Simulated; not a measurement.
# One crystal, many levels of theory: MgI2 (1T monolayer)

What gap does each level of theory give for MgI2 (1T monolayer), and in what time?

Calculated with an electronic-structure code; density functionals, hybrids and G0W0, plane waves, PAW.

## 1. Set-up

The cell holds 3 atoms: 1 Mg and 2 I. Its edges and angles: a = 4.072 Å, b = 4.072 Å, c = 29.900 Å, α = 90.0°, β = 90.0°, γ = 120.0°. It derives from I2Mg1. Vacuum lies along c.

The structure was relaxed with PBEsol-D3(BJ). The runs that relaxed it are not among those shown. Spin-orbit coupling is left out unless a step names it. The default PAW set here is soft_2. Its files were made with PBE. The Coulomb interaction is cut off across the vacuum.

## 2. PBEsol on the 6×6×1 mesh

Levels along a band path and on the mesh show where this functional puts the band edges.

This step: DFT, PBEsol, plane waves, PAW.

File input.yaml:

```yaml
crystal:
  lattice:
    - [4.0722385127, 0.0, 0.0]
    - [-2.0361192563, 3.5266620022, 0.0]
    - [0.0, 0.0, 29.9]
  atoms:
    - { symbol: Mg, position: [0.0, 0.0, 0.5] }
    - { symbol: I, position: [0.3333333333, 0.6666666667, 0.5561655048] }
    - { symbol: I, position: [0.6666666667, 0.3333333333, 0.4438344952] }
  periodic: [true, true, false]
kpoints:
  mp_grid: { grid: [6, 6, 1] }
  band_path:
    path:
      - [0, 0, 0]
      - [0.5, 0, 0]
      - [0.3333333333333, 0.3333333333333, 0]
      - [0, 0, 0]
    npoints: 10
hamiltonian:
  xc: pbesol
scf:
  occupations: { method: fermi_dirac, width: 0.02 }
  n_extra_bands: 5
output:
  eigenvalues: true
  forces: true
  stress: true
  write_density: true
  write_potential: true
  elf: true
  volumetric_format: npy
```

Command:

```bash
$ dft run input.yaml --threads 8 --pin off --max-ram 17510MiB --backend cpu --events-out ev --progress --plain --runs-dir out
```

Numbers of over 12 decimals in the logs are rounded to 6 here.

The log of the run:

```text
scf.n_extra_bands = 5 over 22 filled bands (N_el = 44.0): the run solves 27 bands
Engine: dft, aarch64-unknown-linux-gnu
Pseudopotentials: kind: paw
Pseudopotential: Mg, paw, valence charge 10, recommended cutoff 420 eV (normal), Mg.paw
Pseudopotential: I, paw, valence charge 17, recommended cutoff 420 eV (normal), I.paw
Functional definition: PBEsol
  exchange = pbesol_x
  correlation = pbesol_c
Crystal: 3 atoms, lattice volume = 429.406 Å³
Basis set: ecut = 420 eV, 8355 PW (Γ), exchange–correlation on 60×60×400 points (8 copies of the dense FFT grid, shifted against one another)
Bands: 27, of which v1, the nominal top of the filled ones, is band 22 counted from 1 (21 counted from 0)
Symmetry: 12 space group operations
Space group: P-3m1 (ITA 164), of the structure as read, at distance tolerance 7.5e-5 Å
k-points: 7 of 36
Non-local potential: Mg, projectors of the file, l = 0: 3, l = 1: 2, l = 2: 1
Non-local potential: I, projectors of the file, l = 0: 2, l = 1: 2, l = 2: 2, l = 3: 2
PAW form: soft (Blöchl's): semilocal exchange-correlation on the pseudo side does not see the compensation charge
PAW frozen core: Mg, regenerated for the run's functional, and the local potential with it (the file was generated under x = pbe(κ = 0.804, μ = 0.219515), c = pbe(β = 0.066725))
PAW frozen core: I, regenerated for the run's functional, and the local potential with it (the file was generated under x = pbe(κ = 0.804, μ = 0.219515), c = pbe(β = 0.066725))
PAW one-centre angular grid: Mg, 110 points (default); XC on 64 Gauss nodes
PAW one-centre angular grid: I, 590 points (default); XC on 64 Gauss nodes
Initial density: superposition of atomic densities (neutral atoms: chi_scale 0, normalization atom), corrected by the library's trained network
Initial wavefunctions: pseudopotential atomic-orbital guess
Functional: x = pbesol(κ = 0.804, μ = 0.123457), c = pbesol(β = 0.046)
SCF iter   1: F=—  HF=-16779.797990 eV  |F-HF|=—  |Δ(HF+E_count)|=         —  Δρ=1.15e-3  dr2=8.35e-3  ethr=1.77e-3  ⟨swp⟩=20.9  Hψ=1611  notcnv=0
preconditioner: auto → Resta (q_TF=auto, 1.866 Å⁻¹)  ε∞=1.5  [insulator: Δε(μ)=3.564 eV  Ē_g=10.106 eV  σ=0.020 eV  W_gap=1.00  n_scr=46 (ndim 8)  ℏωp=7.2 eV  f_vac=0.755  D(μ)=0.00/eV (n_scr^D=0)  ε∞_Penn≈1.5  vacuum switching on, ρ_ref=7.4e-3 e/Å³]
SCF iter   2: F=—  HF=-16779.794539 eV  |F-HF|=—  |Δ(HF+E_count)|=   3.45e-3  Δρ=5.17e-4  dr2=9.20e-4  ethr=1.90e-5  ⟨swp⟩=5.9  Hψ=598  notcnv=0  defer=7
SCF iter   3: F=—  HF=-16779.794778 eV  |F-HF|=—  |Δ(HF+E_count)|=   2.39e-4  Δρ=2.39e-4  dr2=2.23e-4  ethr=2.09e-6  ⟨swp⟩=3.6  Hψ=403  notcnv=0  defer=7
SCF iter   4: F=—  HF=-16779.794921 eV  |F-HF|=—  |Δ(HF+E_count)|=   1.43e-4  Δρ=5.80e-5  dr2=1.83e-5  ethr=5.06e-7  ⟨swp⟩=3.4  Hψ=288  notcnv=0  defer=7
SCF iter   5: F=—  HF=-16779.794938 eV  |F-HF|=—  |Δ(HF+E_count)|=   1.69e-5  Δρ=7.48e-6  dr2=1.94e-7  ethr=4.16e-8  ⟨swp⟩=2.9  Hψ=297  notcnv=0  defer=7
iter 6 met the thresholds in force, and the SCF goes on: an eigenvalue changes by 10.65 meV, over its tolerance of 10.00 meV (output.eigenvalues, Limitations)
SCF iter   6: F=-16779.794939 eV  HF=-16779.794939 eV  |F-HF|=3.06e-7  |Δ(HF+E_count)|=   8.78e-7  Δρ=2.26e-6  dr2=1.60e-8  ethr=2.27e-10  ⟨swp⟩=26.7  Hψ=1778  notcnv=0
SCF iter   7: F=-16779.794939 eV  HF=-16779.794939 eV  |F-HF|=4.77e-9  |Δ(HF+E_count)|=   3.07e-7  Δρ=2.78e-7  dr2=3.17e-10  ethr=3.64e-11  ⟨swp⟩=13.1  Hψ=1311  notcnv=0
SCF 1 converged in 7 iterations: F = -16779.794939 eV  dr2 = 3.17e-10
[...]
NSCF: frozen V_eff on 31 k-points
SCF converged after 7 iterations
an eigenvalue changed by more than its tolerance at an iteration that met the thresholds in force, so the SCF went on 1 time: the last check found none over its tolerance
Free energy (F): -16779.794939 eV
Harris-Foulkes:  -16779.794939 eV  (|F-HF|=4.77e-9)
Internal energy: -16779.794939 eV  (E = F + TS)
E sigma→0 (E₀):  -16779.794939 eV
Fermi energy:    -4.483907 eV
--- Per-component energies (eV) ---
  E_band       = -1613.770136
  E_kinetic    = 455.321563
  E_local      = -74704.776749  (includes V_loc(G=0)·N_el)
  E_nonlocal   = -80.942577
  E_hartree    = 36937.071717
  E_xc         = -283.207036
  E_vxc        = -294.306566  (∫ρ·V_xc dr)
  E_paw        = -9755.662763  (= ΣΔE_a)
  E_vpaw       = -863.210411  (= ΣTr[D̂ρ^β])
  E_aug_tail   = 0.000016  (compensation charges beyond the density's cutoff)
  E_ewald      = 30651.517744
  E_core_change = 0.883146  (= ΣΔE_core)
  E_smearing   = -0.000000  (= −TS)
  E_closure    = 0.000000  (closes the sum)
  Σ components = -16779.794939   (vs F -16779.794939, Δ=0.00e0)
--- Forces (eV/Å), atoms counted from 1 ---
  atom   1  Mg     0.00000000     0.00000000     0.00000000
  atom   2  I      0.00000000    -0.00000000     0.04694466
  atom   3  I      0.00000000     0.00000000    -0.04694466
  max |Σ_I F_I| component: 6.94e-18 eV/Å
--- 2D stress c σ (N/m, compression-positive) ---
        0.664443      -0.000000       0.000000
       -0.000000       0.664443       0.000000
        0.000000       0.000000       0.000000
  P = ½ c Tr σ = 0.6644 N/m
--- Band table (eV; the first three rows and the last of 7) ---
  k-point 0: bands = [... 18 lower, -6.5577, -6.5577, -6.2730, -6.2730, -2.1477, -1.4110 (-1.4110°), -0.3223 (-0.3314°), -0.2633, ... 1 higher]
  k-point 1: bands = [... 18 lower, -7.1697, -6.9865, -6.8731, -6.3835, -1.4629 (-1.4629°), -0.8410 (-0.8410°), -0.2232 (-0.2253°), -0.0792, ... 1 higher]
  k-point 2: bands = [... 18 lower, -8.0089, -7.3311, -7.0172, -6.6688, -2.2110, -0.9245, -0.4360 (-0.4360°), 0.5134, ... 1 higher]
  k-point 6: bands = [... 18 lower, -8.9477, -8.4506, -7.2155, -7.2155, -1.8819, 0.0021, 0.0021, 1.7319, ... 1 higher]
  ° read free of the cell's end (the report's vacuum.weakly_bound_levels)
```

Elapsed: 2.6 s, on 8 threads of Arm Neoverse V1, shared host; peak memory 0.83 GiB; 17 s of CPU time.

Numbers from this step:

```yaml
filled_bands: 22
gap: 3.586 eV
valence_top_at: Γ
conduction_bottom_at: M
least_direct_gap: 4.123 eV
cell_height: 29.9 Å
thickness_between_outer_atoms: 3.359 Å
ionisation_potential_top_face: 6.273 eV
electron_affinity_top_face: 2.687 eV
```

Over mesh and path the gap is 3.586 eV, from k = Γ to k = (0.500, 0.000, 0.000). The least direct gap found is 4.123 eV, at k = (0.500, 0.000, 0.000).

## 3. PBEsol+SOC on the 6×6×1 mesh

This run has two-component orbitals with spin-orbit coupling.

This step: DFT, PBEsol with spin-orbit coupling, plane waves, PAW.

input.yaml, the sections that differ from step 2:

```yaml
kpoints:
  mp_grid: { grid: [6, 6, 1] }
  band_path:
    path: [[0.0, 0.0, 0.0], [0.5, 0.0, 0.0], [0.3333333333, 0.3333333333, 0.0]]
    npoints: 1
scf:
  occupations: { method: fixed }
  n_extra_bands: 10
magnetization:
  noncollinear: true
  spin_orbit: true
output:
  eigenvalues: true
  forces: true
  stress: true
# crystal, hamiltonian: as in step 2
```

The log of the run:

```text
[...]
non-collinear run that drives no moment, with spin-orbit: no starting moment large enough to seed its density (crystal.atoms[].spin), no starting occupations that ask for one, no magnetisation constraint and no magnetic field, so the semilocal B_xc is pinned to zero
Crystal: 3 atoms, lattice volume = 429.406 Å³
Basis set: ecut = 420 eV, 8355 PW (Γ), exchange–correlation on 60×60×400 points (8 copies of the dense FFT grid, shifted against one another)
Bands: 54, of which v1, the nominal top of the filled ones, is band 44 counted from 1 (43 counted from 0)
Symmetry: 12 space group operations + 12 with time reversal
[...]
k-points: 7 of 36
Projection manifold: j_resolved (fully-relativistic pseudo-atomic orbitals)
[...]
iter 1 solved again at ethr=1.09e-3 eV; its pass at ethr=3.10e-3 eV (dr2=4.79e-1 eV) is discarded
[...]
atom   2  I      0.00000000     0.00000000     0.05901998
  atom   3  I     -0.00000000     0.00000000    -0.05901998
  max |Σ_I F_I| component: 1.16e-18 eV/Å
--- 2D stress c σ (N/m, compression-positive) ---
        0.710890      -0.000000       0.000000
       -0.000000       0.710890       0.000000
        0.000000       0.000000       0.000000
  P = ½ c Tr σ = 0.7109 N/m
--- Band table (eV; the first three rows and the last of 7) ---
  k-point 0: bands = [... 40 lower, -6.1986, -6.1986, -5.8992, -5.8992, -2.1355, -2.1355, -1.4021 (-1.4021°), -1.4021 (-1.4021°), ... 6 higher]
  k-point 1: bands = [... 40 lower, -6.6560, -6.6560, -6.2253, -6.2253, -1.4546 (-1.4546°), -1.4546 (-1.4546°), -0.8352 (-0.8352°), -0.8352 (-0.8352°), ... 6 higher]
  k-point 2: bands = [... 40 lower, -7.0821, -7.0821, -6.4781, -6.4781, -2.2015, -2.2015, -0.9193, -0.9193, ... 6 higher]
  k-point 6: bands = [... 40 lower, -7.2337, -7.2337, -7.0880, -7.0880, -1.8806, -1.8806, -0.0205, -0.0205, ... 6 higher]
  ° read free of the cell's end (the report's vacuum.weakly_bound_levels)
[key lines of the parts left out:]
SCF converged after 8 iterations
Magnetization: |M| = 0.0000 μB,  M = (+0.0000, +0.0000, +0.0000) μB
Free energy (F): -16785.766369 eV
Fermi energy:    -5.899246 eV
```

It took 9.3 s on 8 threads; peak memory 2 GiB; 68 s of CPU time.

Numbers from this step:

* gap: 3.222 eV
* valence top at: Γ
* conduction bottom at: M
* least direct gap: 3.764 eV
* cell height: 29.9 Å
* thickness between outer atoms: 3.359 Å
* ionisation potential (top face): 5.899 eV
* electron affinity (top face): 2.677 eV

Over mesh and listed points the gap is 3.222 eV, from k = Γ to k = (0.500, 0.000, 0.000). The least direct gap found is 3.764 eV, at k = Γ. PBEsol+SOC against PBEsol: 3.222 − 3.586 = −0.364 eV, with the same mesh, set of files (read in its fully relativistic form for the spin-orbit run) and cutoff, and both edges at the same k points. The spin-orbit run sees mesh and listed points alone, so its gap is an upper bound: the coupling can move an edge off these points, and the change over the zone, its sign included where it is small, is not known.

## 4. HSE06 on the 3×3×1 mesh

HSE06 mixes in a quarter of exact exchange at short range.

This step: DFT, HSE06, plane waves, PAW.

input.yaml: that of step 3 with these lines changed.

```diff
@@ -11,3 +11,3 @@
 kpoints:
-  mp_grid: { grid: [6, 6, 1] }
+  mp_grid: { grid: [3, 3, 1] }
   band_path:
@@ -16,12 +16,7 @@
 hamiltonian:
-  xc: pbesol
+  xc: hse06
 scf:
   occupations: { method: fixed }
-  n_extra_bands: 10
-magnetization:
-  noncollinear: true
-  spin_orbit: true
+  n_extra_bands: 5
 output:
   eigenvalues: true
-  forces: true
-  stress: true
```

The log of the run:

```text
[...]
davidson cushion auto → on  (no smearing: the cushion is to keep the highest requested band from converging to the state above it; pin scf.eigensolver.cushion to override)
Crystal: 3 atoms, lattice volume = 429.406 Å³
Basis set: ecut = 420 eV, 8355 PW (Γ)
Bands: 27, of which v1, the nominal top of the filled ones, is band 22 counted from 1 (21 counted from 0)
Symmetry: 12 space group operations
[...]
k-points: 3 of 9
[...]
Internal energy: -16962.540240 eV  (E = F + TS)
E sigma→0 (E₀):  -16962.540240 eV
Fermi energy:    -6.887160 eV
[...]
--- Band table (eV) ---
  k-point 0: bands = [... 18 lower, -7.1954, -7.1954, -6.8872, -6.8872, -1.6769, -0.8893, -0.2739, -0.1219, ... 1 higher]
  k-point 1: bands = [... 18 lower, -8.7164, -8.0228, -7.6632, -7.3034, -1.7835, -0.5186, -0.0036, 0.8444, ... 1 higher]
  k-point 2: bands = [... 18 lower, -9.7223, -9.1994, -7.8716, -7.8716, -1.4662, 0.4453, 0.4453, 2.1208, ... 1 higher]
  the weakly bound empty levels are not read free of the cell's end (exact_exchange)
[key lines of the parts left out:]
Free energy (F): -16962.540240 eV
```

It took 22 s on 8 threads; peak memory 2.7 GiB; 2.4 min of CPU time.

This step gave:

```yaml
gap: 4.598 eV
valence_top_at: Γ
conduction_bottom_at: M
least_direct_gap: 5.166 eV
ionisation_potential_top_face: 6.887 eV
electron_affinity_top_face: 2.289 eV
exact_exchange_fraction: 0.25
```

Over mesh and listed points the gap is 4.598 eV, from k = Γ to k = (0.500, 0.000, 0.000). The least direct gap found is 5.166 eV, at k = (0.500, 0.000, 0.000). On the 3×3×1 mesh alone the same run gives 5.104 eV, so that mesh misses an edge of HSE06: 5.104 − 4.598 = +0.506 eV. HSE06 against PBEsol: 4.598 − 3.586 = +1.012 eV. The runs also differ in mesh (6×6×1 and 3×3×1), so how much of this comes from the functional alone is not known.

## 5. G0W0@PBEsol, 3×3×1 mesh, 510 empty bands, screening to 65 eV

G0W0 replaces the xc potential by a self-energy built once from the orbitals of the start. Levels are corrected in the window of bands that the input names, at points of the mesh.

This step: G0W0 on PBEsol, plane waves, PAW.

input.yaml: that of step 4 with these lines changed.

```diff
@@ -12,11 +12,12 @@
   mp_grid: { grid: [3, 3, 1] }
-  band_path:
-    path: [[0.0, 0.0, 0.0], [0.5, 0.0, 0.0], [0.3333333333, 0.3333333333, 0.0]]
-    npoints: 1
 hamiltonian:
-  xc: hse06
+  xc: pbesol
 scf:
   occupations: { method: fixed }
-  n_extra_bands: 5
-output:
-  eigenvalues: true
+  convergence: { dr2_threshold: 1.0e-10 }
+gw:
+  n_empty_bands: 510
+  ecut_chi: 65.0
+  qp_bands: [v2, c2]
+  qp_kpoints: band_edges
+  screening: { model: contour_deformation }
```

The log of the run:

```text
[...]
Crystal: 3 atoms, lattice volume = 429.406 Å³
Basis set: ecut = 420 eV, 8355 PW (Γ)
Bands: 27, of which v1, the nominal top of the filled ones, is band 22 counted from 1 (21 counted from 0)
Symmetry: 12 space group operations
[...]
k-points: 3 of 9
[...]
1    23     -2.1970    -6.3033    -3.4060   -10.6495  0.8068    -1.2437    -1.2568  root
     1    24     -0.9062    -4.5333    -3.2148    -8.5398  0.8204    -0.1052    -0.1144  root
     2    21     -7.1797   -16.9920     1.8246   -14.0392  0.7836    -8.3307    -8.3078  root
     2    22     -7.1797   -16.9920     1.8246   -14.0392  0.7836    -8.3307    -8.3078  root
     2    23     -1.8677    -6.8115    -3.3093   -11.0666  0.8064    -0.9085    -0.9218  root
     2    24      0.0205    -5.3658    -3.3166    -9.5617  0.8118     0.9124     0.8998  root
[key lines of the parts left out:]
SCF converged after 8 iterations
Free energy (F): -16779.624926 eV
Fermi energy:    -6.235290 eV
```

Wall time 31 s (8 threads); peak memory 2.7 GiB.

Numbers from this step:

```yaml
bands_summed: 532
plane_waves_in_the_screening_matrix: 525
g0w0_gap_over_the_corrected_points: 6.033 eV
k_of_the_valence_top: 0, 0, 0
k_of_the_conduction_bottom: 0, 0.3333, 0
starting_gap_on_the_mesh: 4.038 eV
z_at_the_valence_top: 0.7883
z_at_the_conduction_bottom: 0.8068
least_direct_g0w0_gap_over_the_corrected_points: 6.088 eV
```

Over all 3 irreducible mesh points the G0W0 gap is 6.033 eV, from k = Γ to k = (0.000, 0.333, 0.000). The PBEsol gap of this run on the mesh is 4.038 eV. The two states that bound the G0W0 gap lie that far apart at the start, so the correction of the gap is 6.033 − 4.038 = +1.995 eV.

## 6. All levels together

Each gap is the least one over the points named; times are wall times on shared hosts, not benchmarks. A G0W0 time includes the run's own self-consistent start. Runs with listed points see these and the mesh alone, so an edge that moves elsewhere is missed. Rows marked * are further runs, not shown as steps, whose inputs differ from the G0W0 step on the same start in the columns given; solver thresholds can differ too.

```tsv
level	mesh	files, cutoff	bands summed, screening	points	gap (eV)	valence top	conduction bottom	least direct gap (eV)	time
PBEsol	6×6×1	soft_2 PAW, 420 eV	-	mesh and path	3.586	Γ	(0.500, 0.000, 0.000)	4.123	2.6 s
PBEsol+SOC	6×6×1	soft_2 PAW, 420 eV	-	mesh and listed points	3.222	Γ	(0.500, 0.000, 0.000)	3.764	9.3 s
HSE06	3×3×1	soft_2 PAW, 420 eV	-	mesh and listed points	4.598	Γ	(0.500, 0.000, 0.000)	5.166	22 s
G0W0@PBEsol*	3×3×1	soft_2 PAW, 420 eV	232, 36 eV	all 3 irreducible mesh points	5.887	Γ	Γ	5.887	7.6 s
G0W0@PBEsol	3×3×1	soft_2 PAW, 420 eV	532, 65 eV	all 3 irreducible mesh points	6.033	Γ	(0.000, 0.333, 0.000)	6.088	31 s
```

## 7. What came out

```
PBEsol, over mesh and path                                         : 3.586 eV
PBEsol+SOC, over mesh and listed points                            : 3.222 eV
HSE06, over mesh and listed points                                 : 4.598 eV
G0W0@PBEsol (532 bands, 3×3×1), over all 3 irreducible mesh points : 6.033 eV
known limits                                                       : finite bands, screening cutoff and k mesh; no spin-orbit coupling in G0W0; screening cutoff under 40 eV in some runs
```

**Reading.** The rows run from 3.222 eV (PBEsol+SOC) to 6.033 eV (G0W0@PBEsol (532 bands, 3×3×1)). They differ in mesh, bands and screening cutoff of G0W0 and the points over which the gap was sought as well as in level, so only pairs that share these are like for like. PBEsol+SOC against PBEsol: 3.222 − 3.586 = −0.364 eV, with the same mesh, set of files (read in its fully relativistic form for the spin-orbit run) and cutoff, and both edges at the same k points. The spin-orbit run sees mesh and listed points alone, so its gap is an upper bound: the coupling can move an edge off these points, and the change over the zone, its sign included where it is small, is not known. G0W0@PBEsol (532 bands, 3×3×1) moves the gap of its own start on the mesh by 6.033 − 4.038 = +1.995 eV, between the same two levels. Over mesh and path, PBEsol puts the conduction bottom at k = (0.500, 0.000, 0.000), where no G0W0 correction was computed. The G0W0 gap over the whole zone is therefore not known from this run; at its settings it can only be equal to or under the 6.033 eV found, and no correction is carried over from another point. For the start itself the gap is 3.586 eV over mesh and path and 4.038 eV on the mesh of the G0W0 run, in runs that differ in mesh (6×6×1 and 3×3×1). What spin-orbit coupling does to the G0W0 levels was not computed, so no sum with the G0W0 gap is formed. For G0W0@PBEsol: from 232 bands and 36 eV to 532 bands and 65 eV the gap moves by 6.033 − 5.887 = +0.146 eV; bands and screening cutoff rise together, so their parts are not told apart. The states that bound the gap change along the series, so no limit is drawn and it is not known. The G0W0 runs are scalar-relativistic. No pair of G0W0 runs that differ in the mesh alone is shown (3×3×1 is a supercell whose nearest images lie 12 Å apart), so the error from the mesh is not known here. G0W0 is shown with one set of atomic data (soft_2 PAW), so the error from the files is not known here. A screening cutoff under 40 eV is crude: G0W0@PBEsol with 232 bands at 36 eV.

[Paths, hosts, dates, memory and timing lines, banners, echoed tables and standing remarks are left out of the program output.]

[Logs are printed without paths, hosts, clocks, repeated set-up lines and the standing remarks that a program may print on its own settings, such as how far it seeks lower states.]

[Runs of the session that timed out or met a known fault of the program may be left out.]

[Cells called generated may have been cut or substituted from an entry of the Crystallography Open Database or the Materials Project.]

[Hosts, paths, dates, database ids (printed as entryN), source tags and the programs' standing remarks are cut or masked in the printed files.]
